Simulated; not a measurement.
Entries from a set of simulations; values are calculated unless marked as measured.

### Pt(100) / 5.0 Å / 1 layer Ag(100) / 5.0 Å / Pt(100): current against voltage

The cell holds 27 atoms: 26 Pt and 1 Ag. Cell: a = 2.773 Å, b = 2.773 Å, c = 71.062 Å, α = 90.0°, β = 90.0°, γ = 90.0°. It derives from Pt and Ag. Regions: left lead, 13 atoms (13 Pt); right lead, 13 atoms (13 Pt); film, 1 atom (1 Ag). Vacuum lies along c.

```
method                                   : plane-wave DFT, PBE, PAW files; density and current solved under bias between two reservoirs (Landauer), atoms on ideal sites
program                                  : unnamed code
settings of one run                      : cutoff 420 eV, 7×7×1 k-mesh, Fermi-Dirac occupations, smearing width 0.1 eV, lead face Pt(100), film Ag(100), film layers 1, gap left 5 Å, gap right 5 Å
cost                                     : 2 runs, 34 min in all on 4 threads of Arm Neoverse V2, shared host (the runs of this entry)
notes                                    : The program’s warnings: xc potential rough in thin density. On every other k-point the current without the probe differs by up to 59 % (at 0.5 V), so these currents give the order of magnitude alone. Spin-orbit coupling is left out, which matters for Pt.
conductance at 0 V, with the probe       : 6.6e12 S/m²
current density at 0.5 V, with the probe : 3.66e12 A/m²
voltage drop at 0.5 V, with the probe    : 0.499 V
```

With the voltage probe the junction passes 3.7e12 A/m² at 0.5 V and has a conductance of 6.6e12 S/m² at 0 V. With 0.0066 G0 per surface cell the junction is in the tunnelling regime.

[Logs are printed without paths, hosts, clocks, repeated set-up lines and the standing remarks that a program may print on its own settings, such as how far it seeks lower states.]

[Hosts, paths, dates, database ids (printed as entryN), source tags and the programs' standing remarks are cut or masked in the printed files.]
